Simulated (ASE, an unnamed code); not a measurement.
**How settings change the result for SiC(110)/SiO2(011) interface (118 atoms)**

Aim: see how far forces and energy of SiC(110)/SiO2(011) interface (118 atoms) move when the settings change, and what each change costs. A setting counts as converged where the r.m.s. difference of forces stays under 1 % of the r.m.s. force.

Method: Kohn-Sham DFT, PBE, PAW (set soft_2), plane waves, in the unnamed code.

### Step 1. The starting structure

The cell holds 118 atoms: 50 Si, 32 C and 36 O. Its edges and angles: a = 7.309 Å, b = 14.087 Å, c = 23.903 Å, α = 90.0°, β = 90.0°, γ = 99.6°. It derives from SiC and SiO2. Zinc-blende SiC(110), 4 repeat layers, 8 surface cells, strained -3.21 and -2.58 %; P3_221 (COD entry) SiO2(011), 2 layers, 3 cells, -0.00 and -0.00 %; outer planes 1.24 Å apart, 12 Å of vacuum above; not relaxed, displaced by a Gaussian of 0.02 Å. Regions: SiC, 64 atoms (32 Si and 32 C); SiO2, 54 atoms (18 Si and 36 O). Vacuum lies along c.

What the set-up can't give: The host structure and its lattice constant were typed by rule, without a check against the phase diagram.

### Step 2. Plane-wave single point

The first run fixes the reference, at a cutoff of 420 eV.

File input.yaml:

```yaml
crystal:
  lattice:
    - [7.309, 0.0, 0.0]
    - [-2.34851, 13.88996, 0.0]
    - [0.0, 0.0, 23.90319]
  atoms:
    - { symbol: Si, position: [0.62588, 0.87254, 0.25231] }
    - { symbol: C, position: [0.00082, 0.75107, 0.25209] }
    - { symbol: Si, position: [0.93858, 0.8099, 0.31693] }
    - { symbol: C, position: [0.68605, 0.81276, 0.31617] }
    - { symbol: Si, position: [0.62107, 0.87383, 0.3823] }
    - { symbol: C, position: [0.00737, 0.74871, 0.3821] }
    - { symbol: Si, position: [0.94105, 0.81418, 0.44805] }
    - { symbol: C, position: [0.6921, 0.81272, 0.4498] }
    - { symbol: Si, position: [0.25012, 0.74635, 0.25072] }
    - { symbol: C, position: [0.63047, 0.62232, 0.24991] }
    - { symbol: Si, position: [0.56259, 0.69036, 0.31842] }
    - { symbol: C, position: [0.31567, 0.68955, 0.31635] }
    - { symbol: Si, position: [0.25299, 0.74824, 0.38292] }
    - { symbol: C, position: [0.62259, 0.62509, 0.38335] }
    - { symbol: Si, position: [0.56418, 0.68463, 0.4485] }
    - { symbol: C, position: [0.31236, 0.68537, 0.45052] }
    - { symbol: Si, position: [0.87678, 0.62665, 0.25131] }
    - { symbol: C, position: [0.25435, 0.50005, 0.25174] }
    - { symbol: Si, position: [0.18706, 0.56292, 0.31508] }
    - { symbol: C, position: [0.93882, 0.56322, 0.317] }
    - { symbol: Si, position: [0.87303, 0.62116, 0.38223] }
    - { symbol: C, position: [0.24953, 0.50067, 0.38174] }
    - { symbol: Si, position: [0.19508, 0.56385, 0.44846] }
    - { symbol: C, position: [0.93907, 0.56274, 0.44877] }
    - { symbol: Si, position: [0.50364, 0.50078, 0.25119] }
    - { symbol: C, position: [0.87628, 0.37369, 0.25138] }
    - { symbol: Si, position: [0.81117, 0.43611, 0.31514] }
    - { symbol: C, position: [0.5635, 0.43739, 0.31833] }
    - { symbol: Si, position: [0.50218, 0.50036, 0.38219] }
    - { symbol: C, position: [0.87166, 0.37342, 0.38199] }
    - { symbol: Si, position: [0.81008, 0.43477, 0.449] }
    - { symbol: C, position: [0.56395, 0.4397, 0.44989] }
    - { symbol: Si, position: [0.12373, 0.37279, 0.25077] }
    - { symbol: C, position: [0.50171, 0.25074, 0.25044] }
    - { symbol: Si, position: [0.44064, 0.31149, 0.31706] }
    - { symbol: C, position: [0.19044, 0.31235, 0.3165] }
    - { symbol: Si, position: [0.1264, 0.37584, 0.38232] }
    - { symbol: C, position: [0.4996, 0.2492, 0.38275] }
    - { symbol: Si, position: [0.43762, 0.30931, 0.45037] }
    - { symbol: C, position: [0.19558, 0.31108, 0.44725] }
    - { symbol: Si, position: [0.75047, 0.25091, 0.25098] }
    - { symbol: C, position: [0.12911, 0.12414, 0.25017] }
    - { symbol: Si, position: [0.06182, 0.18567, 0.31678] }
    - { symbol: C, position: [0.81564, 0.18681, 0.31744] }
    - { symbol: Si, position: [0.74899, 0.25028, 0.38358] }
    - { symbol: C, position: [0.12635, 0.12257, 0.38272] }
    - { symbol: Si, position: [0.05915, 0.18865, 0.44944] }
    - { symbol: C, position: [0.81632, 0.18617, 0.44971] }
    - { symbol: Si, position: [0.3779, 0.12511, 0.25223] }
    - { symbol: C, position: [0.75488, 0.00137, 0.25048] }
    - { symbol: Si, position: [0.68701, 0.0609, 0.3164] }
    - { symbol: C, position: [0.44316, 0.06239, 0.31794] }
    - { symbol: Si, position: [0.37847, 0.12446, 0.3823] }
    - { symbol: C, position: [0.74855, 0.99975, 0.38191] }
    - { symbol: Si, position: [0.68549, 0.05957, 0.44824] }
    - { symbol: C, position: [0.43662, 0.0624, 0.44765] }
    - { symbol: Si, position: [0.00204, 0.00088, 0.25132] }
    - { symbol: C, position: [0.37257, 0.87391, 0.25169] }
    - { symbol: Si, position: [0.3124, 0.93774, 0.31759] }
    - { symbol: C, position: [0.06815, 0.93974, 0.31759] }
    - { symbol: Si, position: [0.00253, 0.00028, 0.38259] }
    - { symbol: C, position: [0.37422, 0.87581, 0.38233] }
    - { symbol: Si, position: [0.3138, 0.93627, 0.44835] }
    - { symbol: C, position: [0.06365, 0.93771, 0.4498] }
    - { symbol: Si, position: [0.66208, 0.106, 0.55634] }
    - { symbol: Si, position: [0.88276, 0.94567, 0.57325] }
    - { symbol: Si, position: [0.24238, 0.07389, 0.5348] }
    - { symbol: O, position: [0.74493, 0.16569, 0.60887] }
    - { symbol: O, position: [0.75699, 0.01431, 0.5458] }
    - { symbol: O, position: [0.09738, 0.98464, 0.5606] }
    - { symbol: O, position: [0.15928, 0.17051, 0.55026] }
    - { symbol: O, position: [0.6987, 0.1757, 0.50241] }
    - { symbol: O, position: [0.43453, 0.07632, 0.56575] }
    - { symbol: Si, position: [0.1409, 0.21088, 0.69373] }
    - { symbol: Si, position: [0.36505, 0.04873, 0.71431] }
    - { symbol: Si, position: [0.7256, 0.1745, 0.67525] }
    - { symbol: O, position: [0.89749, 0.93449, 0.74983] }
    - { symbol: O, position: [0.23887, 0.1176, 0.68594] }
    [... 34 atom lines left out ...]
    - { symbol: O, position: [0.23188, 0.26872, 0.74901] }
    - { symbol: O, position: [0.56633, 0.44753, 0.68411] }
    - { symbol: O, position: [0.91618, 0.41858, 0.69998] }
    - { symbol: O, position: [0.64943, 0.27453, 0.68947] }
    - { symbol: O, position: [0.18818, 0.27897, 0.64069] }
    - { symbol: O, position: [0.25682, 0.50923, 0.70282] }
kpoints:
  mp_grid: { grid: [2, 1, 1] }
hamiltonian:
  xc: pbe
scf:
  occupations: { method: gaussian, width: 0.025 }
output:
  forces: true
  populations: true
  dos:
    method: { smearing: { sigma: 0.08 } }
    de: 0.1
    projected:
      site_lists:
        C: [C]
        O: [O]
        Si: [Si]
        SiC: [0, 1, 2, 3, 4, 5, 6, 7, 8, 9, 10, 11, 12, 13, 14, 15, 16, 17, 18, 19, 20, 21, 22, 23, 24, 25, 26, 27, 28, 29, 30, 31, 32, 33, 34, 35, 36, 37, 38, 39, 40, 41, 42, 43, 44, 45, 46, 47, 48, 49, 50, 51, 52, 53, 54, 55, 56, 57, 58, 59, 60, 61, 62, 63]
        SiO2: [64, 65, 66, 67, 68, 69, 70, 71, 72, 73, 74, 75, 76, 77, 78, 79, 80, 81, 82, 83, 84, 85, 86, 87, 88, 89, 90, 91, 92, 93, 94, 95, 96, 97, 98, 99, 100, 101, 102, 103, 104, 105, 106, 107, 108, 109, 110, 111, 112, 113, 114, 115, 116, 117]
  eigenvalues: true
  write_density: true
  write_potential: true
  volumetric_format: npy
```

Command:

```sh
$ dft run input.yaml --threads 8 --pin off --max-ram 15872MiB --backend cpu --events-out ev --progress --plain --runs-dir out
```

Numbers of over 12 decimals in the logs are rounded to 6 here.

Output:

```text
Engine: dft, aarch64-unknown-linux-gnu
Pseudopotentials: kind: paw
Pseudopotential: Si, paw, valence charge 4, recommended cutoff 420 eV (normal), Si.paw
Pseudopotential: C, paw, valence charge 4, recommended cutoff 420 eV (normal), C.paw
Pseudopotential: O, paw, valence charge 6, recommended cutoff 420 eV (normal), O.paw
[... 5 lines on functional and potentials left out ...]
Crystal: 118 atoms, lattice volume = 2426.693 Å³
Basis set: ecut = 420 eV, 47489 PW (Γ), exchange–correlation on 100×192×320 points (8 copies of the dense FFT grid, shifted against one another)
Bands: 390, of which v1, the nominal top of the filled ones, is band 272 counted from 1 (271 counted from 0)
Symmetry: 1 space group operations
Space group: P1 (ITA 1), of the structure as read, at distance tolerance 1.3e-4 Å
k-points: 2
[... 7 lines on functional and potentials left out ...]
Initial density: superposition of atomic densities (neutral atoms: chi_scale 0, normalization atom), corrected by the library's trained network
Initial wavefunctions: pseudopotential atomic-orbital guess
Functional: x = pbe(κ = 0.804, μ = 0.219515), c = pbe(β = 0.066725)
SCF iter   1: F=—  HF=-60246.292535 eV  |F-HF|=—  |Δ(HF+E_count)|=         —  Δρ=2.24e-2  dr2=1.23e2  ethr=1.77e-3  ⟨swp⟩=7.0  Hψ=3719  notcnv=0  defer=201
preconditioner: auto → LDOS  [metal: Δε(μ)=0.020 eV  Ē_g=13.075 eV  σ=0.025 eV  W_gap=0.43  n_scr=400 (ndim 8)  ℏωp=17.5 eV  f_vac=0.402  D(μ)=48.25/eV (n_scr^D=290)  β→1.0]
SCF iter   2: F=—  HF=-60255.717491 eV  |F-HF|=—  |Δ(HF+E_count)|=    9.42e0  Δρ=7.42e-2  dr2=7.15e2  ethr=1.77e-3  ⟨swp⟩=2.5  Hψ=1390  notcnv=0  defer=210  recentre
SCF iter   3: F=—  HF=-60245.151448 eV  |F-HF|=—  |Δ(HF+E_count)|=    1.06e1  Δρ=1.17e-2  dr2=7.61e0  ethr=1.77e-3  ⟨swp⟩=4.5  Hψ=2048  notcnv=0  defer=212
SCF iter   4: F=—  HF=-60244.714823 eV  |F-HF|=—  |Δ(HF+E_count)|=   4.37e-1  Δρ=9.72e-3  dr2=5.06e0  ethr=1.40e-3  ⟨swp⟩=1.0  Hψ=562  notcnv=0  defer=212
SCF iter   5: F=—  HF=-60244.285870 eV  |F-HF|=—  |Δ(HF+E_count)|=   4.29e-1  Δρ=6.96e-3  dr2=2.69e0  ethr=9.31e-4  ⟨swp⟩=1.5  Hψ=901  notcnv=0  defer=218
SCF iter   6: F=—  HF=-60244.010719 eV  |F-HF|=—  |Δ(HF+E_count)|=   2.75e-1  Δρ=3.54e-3  dr2=7.39e-1  ethr=4.95e-4  ⟨swp⟩=2.0  Hψ=606  notcnv=0  defer=218
SCF iter   7: F=—  HF=-60243.998626 eV  |F-HF|=—  |Δ(HF+E_count)|=   1.21e-2  Δρ=4.29e-3  dr2=1.04e0  ethr=1.36e-4  ⟨swp⟩=2.0  Hψ=912  notcnv=0  defer=218
SCF iter   8: F=—  HF=-60243.990848 eV  |F-HF|=—  |Δ(HF+E_count)|=   7.78e-3  Δρ=1.71e-3  dr2=1.40e-1  ethr=1.36e-4  ⟨swp⟩=2.0  Hψ=625  notcnv=0  defer=218
SCF iter   9: F=—  HF=-60243.984068 eV  |F-HF|=—  |Δ(HF+E_count)|=   6.78e-3  Δρ=8.72e-4  dr2=3.93e-2  ethr=2.57e-5  ⟨swp⟩=2.0  Hψ=936  notcnv=0  defer=218
SCF iter  10: F=—  HF=-60243.983118 eV  |F-HF|=—  |Δ(HF+E_count)|=   9.50e-4  Δρ=4.18e-4  dr2=8.41e-3  ethr=7.23e-6  ⟨swp⟩=2.0  Hψ=600  notcnv=0  defer=218
SCF iter  11: F=—  HF=-60243.983095 eV  |F-HF|=—  |Δ(HF+E_count)|=   2.31e-5  Δρ=3.73e-4  dr2=7.46e-3  ethr=1.55e-6  ⟨swp⟩=2.0  Hψ=1052  notcnv=0  defer=218
SCF iter  12: F=—  HF=-60243.982932 eV  |F-HF|=—  |Δ(HF+E_count)|=   1.63e-4  Δρ=1.79e-4  dr2=1.34e-3  ethr=1.37e-6  ⟨swp⟩=1.0  Hψ=898  notcnv=0  defer=218
SCF iter  13: F=—  HF=-60243.982915 eV  |F-HF|=—  |Δ(HF+E_count)|=   1.63e-5  Δρ=1.05e-4  dr2=6.50e-4  ethr=2.46e-7  ⟨swp⟩=1.5  Hψ=563  notcnv=0  defer=218
SCF iter  14: F=—  HF=-60243.982906 eV  |F-HF|=—  |Δ(HF+E_count)|=   9.02e-6  Δρ=5.64e-5  dr2=1.11e-4  ethr=1.19e-7  ⟨swp⟩=2.0  Hψ=939  notcnv=0  defer=218
SCF iter  15: F=—  HF=-60243.982915 eV  |F-HF|=—  |Δ(HF+E_count)|=   8.19e-6  Δρ=2.79e-5  dr2=3.15e-5  ethr=2.05e-8  ⟨swp⟩=2.0  Hψ=1077  notcnv=0  defer=218
SCF iter  16: F=—  HF=-60243.982680 eV  |F-HF|=—  |Δ(HF+E_count)|=   2.35e-4  Δρ=1.26e-5  dr2=8.22e-6  ethr=5.79e-9  ⟨swp⟩=2.0  Hψ=1099  notcnv=0  defer=218
SCF iter  17: F=—  HF=-60243.982683 eV  |F-HF|=—  |Δ(HF+E_count)|=   3.50e-6  Δρ=5.97e-6  dr2=1.44e-6  ethr=1.51e-9  ⟨swp⟩=2.0  Hψ=938  notcnv=0  defer=218
SCF iter  18: F=—  HF=-60243.982684 eV  |F-HF|=—  |Δ(HF+E_count)|=   1.45e-6  Δρ=3.44e-6  dr2=4.97e-7  ethr=2.65e-10  ⟨swp⟩=2.0  Hψ=953  notcnv=0  defer=218
SCF iter  19: F=—  HF=-60243.982685 eV  |F-HF|=—  |Δ(HF+E_count)|=   5.02e-7  Δρ=2.21e-6  dr2=2.50e-7  ethr=9.13e-11  ⟨swp⟩=2.0  Hψ=1058  notcnv=0  defer=218
SCF iter  20: F=-60243.982685 eV  HF=-60243.982685 eV  |F-HF|=4.05e-8  |Δ(HF+E_count)|=   1.17e-7  Δρ=1.05e-6  dr2=5.69e-8  ethr=1.84e-11  ⟨swp⟩=29.5  Hψ=8785  notcnv=0
SCF 1 converged in 20 iterations: F = -60243.982685 eV  dr2 = 5.69e-8
  greatest PAW one-centre occupation: 0.876 electrons in one spin orbital (limit 2), on the O atom at site 107 (counted from 0), in its partial waves of l = 0
WARN: The output density's exchange-correlation potential varies sharply where the density is thin. Do not read a vacuum level from v_tot or v_xc, or from such a field of the output density. On a cell that repeats whose density bears no net charge and no dipole along the vacuum's axis use v_es (v_loc + v_h of the components); [...]
SCF converged after 20 iterations
Free energy (F): -60243.982685 eV
Harris-Foulkes:  -60243.982685 eV  (|F-HF|=4.05e-8)
Internal energy: -60243.973526 eV  (E = F + TS)
E sigma→0 (E₀):  -60243.978105 eV
Entropy (-TS):   -0.009159 eV (-0.078 meV/atom)
Fermi energy:    1.754411 eV
--- Per-component energies (eV) ---
  E_band       = -3391.715359
  E_kinetic    = 11515.571146
  E_local      = -239068.240487  (includes V_loc(G=0)·N_el)
  E_nonlocal   = 3849.579030
  E_hartree    = 114844.461601
  E_xc         = -7019.141786
  E_vxc        = -7720.386069  (∫ρ·V_xc dr)
  E_paw        = -34535.273681  (= ΣΔE_a)
  E_vpaw       = -1657.250883  (= ΣTr[D̂ρ^β])
  E_aug_tail   = 0.093019  (compensation charges beyond the density's cutoff)
  E_ewald      = 90168.977632
  E_smearing   = -0.009159  (= −TS)
  E_closure    = 0.000000  (closes the sum)
  Σ components = -60243.982685   (vs F -60243.982685, Δ=0.00e0)
--- Forces (eV/Å), atoms counted from 1 ---
  atom   1  Si    -1.53683521     2.58948993     0.83492410
  atom   2  C      0.57587633    -1.34755759    -1.09780591
  atom   3  Si     0.82276208     0.39527529    -0.39364941
  atom   4  C      0.89686050    -0.22930819     0.28595819
  atom   5  Si     0.79699422    -0.56421458     1.53154646
  atom   6  C     -1.45602433    -0.39138132     0.32082062
  atom   7  Si    -0.03303202    -0.93782747    -0.37877134
  atom   8  C     -1.06123907    -0.97580879    -2.24126148
  atom   9  Si    -1.05873702     2.58600538     1.40893491
  atom  10  C     -0.27955938    -0.16226102     0.01406455
  atom  11  Si     0.93257756    -1.65149335    -1.76077419
  atom  12  C     -0.21556760    -1.24102388    -0.31416040
  atom  13  Si     0.54109371    -0.08478025     0.84125905
  atom  14  C      0.62931595    -0.38840341     0.10063662
[...]
atom 117  O      0.02024906     0.54384539    -2.32880505
  atom 118  O      0.57260055    -0.06354028     0.18420150
  max |Σ_I F_I| component: 1.44e-4 eV/Å
--- Band table (eV) ---
  k-point 0: bands = ["-21.4717", "-21.2993", "-21.0223", "-20.5618", [... 374 levels ...], "9.1492", "9.1800", "9.2218", "9.2484", "9.2651", "9.2773", "9.3202", "9.3616", "9.3799", "9.4053", "9.4478", "9.4633"]
  k-point 1: bands = ["-21.4125", "-21.2500", "-21.1222", "-20.5838", [... 374 levels ...], "9.0903", "9.1156", "9.1280", "9.1779", "9.1977", "9.2151", "9.2376", "9.2438", "9.2748", "9.3042", "9.3310", "9.3636"]
--- Löwdin populations: 118 sites ---
  site symbol       q [e]
     0     Si      2.9795
     1      C      4.9340
     2     Si      2.9130
[...]
117      O      6.7775
  spilling = 0.013405 (of n_electrons = 544.000000)
```

Wall time 60 s (8 threads of Arm Neoverse V2, shared host); peak memory 9.1 GiB; 7.6 min of CPU time.

Reading the cycles: dr2 is the Hartree energy of the density residual (eV), the measure of convergence; HF is the Harris–Foulkes estimate of the energy, which meets the free energy F at convergence.

The program notes that the exchange-correlation potential is rough where the density is thin.

Read from the output:

```yaml
free_energy: -60243.9827 eV
free_energy_per_atom: -510.5422 eV/atom
scf_cycles: 20
r_m_s_force_component: 1.287 eV/Å
longest_force: 6.023 eV/Å
fermi_energy: 1.754 eV
levels_partly_filled_by_over_2_per_cent: 2
spilling_of_the_projection: 0.01341
```

The r.m.s. force component of 1.3 eV/Å sets the scale for the differences below.

### Step 3. Functional revPBE

This functional strengthens the gradient correction of exchange, which tends to weaken binding against PBE.

This step: Kohn-Sham DFT, revPBE, PAW (set soft_2), plane waves (unnamed code).

input.yaml, as its differences from that of step 2:

```diff
@@ -10,3 +10,3 @@
 hamiltonian:
-  xc: pbe
+  xc: revpbe
 scf:
@@ -17,3 +17,3 @@
   dos:
-    method: { smearing: { sigma: 0.08 } }
+    method: { smearing: { sigma: 0.1 } }
     de: 0.1
@@ -27,4 +27 @@
   eigenvalues: true
-  write_density: true
-  write_potential: true
-  volumetric_format: npy
```

Output:

```text
[...]
Crystal: 118 atoms, lattice volume = 2426.693 Å³
Basis set: ecut = 420 eV, 47489 PW (Γ), exchange–correlation on 100×192×320 points (8 copies of the dense FFT grid, shifted against one another)
Bands: 390, of which v1, the nominal top of the filled ones, is band 272 counted from 1 (271 counted from 0)
Symmetry: 1 space group operations
[...]
k-points: 2
[...]
SCF iter   1: F=—  HF=-60432.074400 eV  |F-HF|=—  |Δ(HF+E_count)|=         —  Δρ=2.27e-2  dr2=1.23e2  ethr=1.77e-3  ⟨swp⟩=7.5  Hψ=3927  notcnv=0  defer=204
[...]
SCF iter  19: F=—  HF=-60429.773306 eV  |F-HF|=—  |Δ(HF+E_count)|=   4.66e-7  Δρ=2.46e-6  dr2=3.18e-7  ethr=1.60e-10  ⟨swp⟩=2.0  Hψ=1016  notcnv=0  defer=218
SCF iter  20: F=-60429.773307 eV  HF=-60429.773307 eV  |F-HF|=2.32e-8  |Δ(HF+E_count)|=   3.99e-7  Δρ=1.11e-6  dr2=7.03e-8  ethr=1.84e-11  ⟨swp⟩=23.0  Hψ=6464  notcnv=0
SCF 1 converged in 20 iterations: F = -60429.773307 eV  dr2 = 7.03e-8
[...]
SCF converged after 20 iterations
Free energy (F): -60429.773307 eV
[...]
Internal energy: -60429.764190 eV  (E = F + TS)
E sigma→0 (E₀):  -60429.768748 eV
Entropy (-TS):   -0.009117 eV (-0.077 meV/atom)
Fermi energy:    1.860930 eV
[...]
Σ components = -60429.773307   (vs F -60429.773307, Δ=0.00e0)
--- Forces (eV/Å), atoms counted from 1 ---
  atom   1  Si    -1.51927595     2.57528592     0.76752101
  atom   2  C      0.54414830    -1.30126151    -1.23019819
  atom   3  Si     0.83236478     0.39025927    -0.38597123
  atom   4  C      0.90609064    -0.22301382     0.28035001
[...]
atom 118  O      0.58763269    -0.11282784     0.29380600
  max |Σ_I F_I| component: 2.34e-4 eV/Å
--- Band table (eV) ---
[...]
--- Löwdin populations: 118 sites ---
  site symbol       q [e]
     0     Si      2.9742
     1      C      4.9400
     2     Si      2.9062
[...]
117      O      6.7845
  spilling = 0.013430 (of n_electrons = 544.000000)
```

Wall time 58 s (8 threads); peak memory 9.1 GiB; 7.4 min of CPU time.

Forces differ from the reference by 51 meV/Å r.m.s., 4.0 % of their size.

### Step 4. Dispersion D3(BJ)+ATM

Semilocal functionals miss long-range dispersion, so a term for it is added. Such a term doesn't depend on the density, so the levels stay.

This step: Kohn-Sham DFT, PBE+D3(BJ) with three-body term, PAW (set soft_2), plane waves (unnamed code).

input.yaml, as its differences from that of step 3:

```diff
@@ -10,3 +10,4 @@
 hamiltonian:
-  xc: revpbe
+  xc: pbe
+  dispersion: d3bjatm
 scf:
@@ -15,5 +16,5 @@
   forces: true
-  populations: true
+  populations: intrinsic
   dos:
-    method: { smearing: { sigma: 0.1 } }
+    method: { smearing: { sigma: 0.15 } }
     de: 0.1
```

Output:

```text
[...]
Crystal: 118 atoms, lattice volume = 2426.693 Å³
Basis set: ecut = 420 eV, 47489 PW (Γ), exchange–correlation on 100×192×320 points (8 copies of the dense FFT grid, shifted against one another)
Bands: 390, of which v1, the nominal top of the filled ones, is band 272 counted from 1 (271 counted from 0)
Symmetry: 1 space group operations
[...]
k-points: 2
[...]
SCF iter   1: F=—  HF=-60268.626351 eV  |F-HF|=—  |Δ(HF+E_count)|=         —  Δρ=2.24e-2  dr2=1.23e2  ethr=1.77e-3  ⟨swp⟩=7.0  Hψ=3719  notcnv=0  defer=201
[...]
SCF iter  19: F=—  HF=-60266.316500 eV  |F-HF|=—  |Δ(HF+E_count)|=   5.02e-7  Δρ=2.21e-6  dr2=2.50e-7  ethr=9.13e-11  ⟨swp⟩=2.0  Hψ=1058  notcnv=0  defer=218
SCF iter  20: F=-60266.316500 eV  HF=-60266.316500 eV  |F-HF|=4.06e-8  |Δ(HF+E_count)|=   1.17e-7  Δρ=1.05e-6  dr2=5.69e-8  ethr=1.84e-11  ⟨swp⟩=24.0  Hψ=6337  notcnv=0
SCF 1 converged in 20 iterations: F = -60266.316500 eV  dr2 = 5.69e-8
[...]
SCF converged after 20 iterations
Free energy (F): -60266.316500 eV
[...]
Internal energy: -60266.307341 eV  (E = F + TS)
E sigma→0 (E₀):  -60266.311921 eV
Entropy (-TS):   -0.009159 eV (-0.078 meV/atom)
Fermi energy:    1.754411 eV
[...]
Σ components = -60266.316500   (vs F -60266.316500, Δ=0.00e0)
--- Forces (eV/Å), atoms counted from 1 ---
  atom   1  Si    -1.53416176     2.58379943     0.95032027
  atom   2  C      0.57365351    -1.34396511    -1.03184766
  atom   3  Si     0.82062163     0.39837818    -0.32366119
  atom   4  C      0.89894729    -0.23181888     0.31633847
[...]
atom 118  O      0.57211986    -0.06738634     0.15972491
  max |Σ_I F_I| component: 1.49e-4 eV/Å
--- Band table (eV) ---
[...]
--- intrinsic populations: 118 sites ---
  site symbol       q [e]
     0     Si      3.0156
     1      C      5.0254
     2     Si      2.9360
[...]
117      O      6.8810
  spilling = 0.000000 (of n_electrons = 544.000000)
```

Elapsed: 57 s, on 8 threads; peak memory 9.1 GiB.

Forces differ from the reference by 31 meV/Å r.m.s., 2.4 % of their size.

(Part 1 of 3 ends here.)

[Logs are printed without paths, hosts, clocks, repeated set-up lines and the standing remarks that a program may print on its own settings, such as how far it seeks lower states.]

[Hosts, paths, dates, database ids (printed as entryN), source tags and the programs' standing remarks are cut or masked in the printed files.]
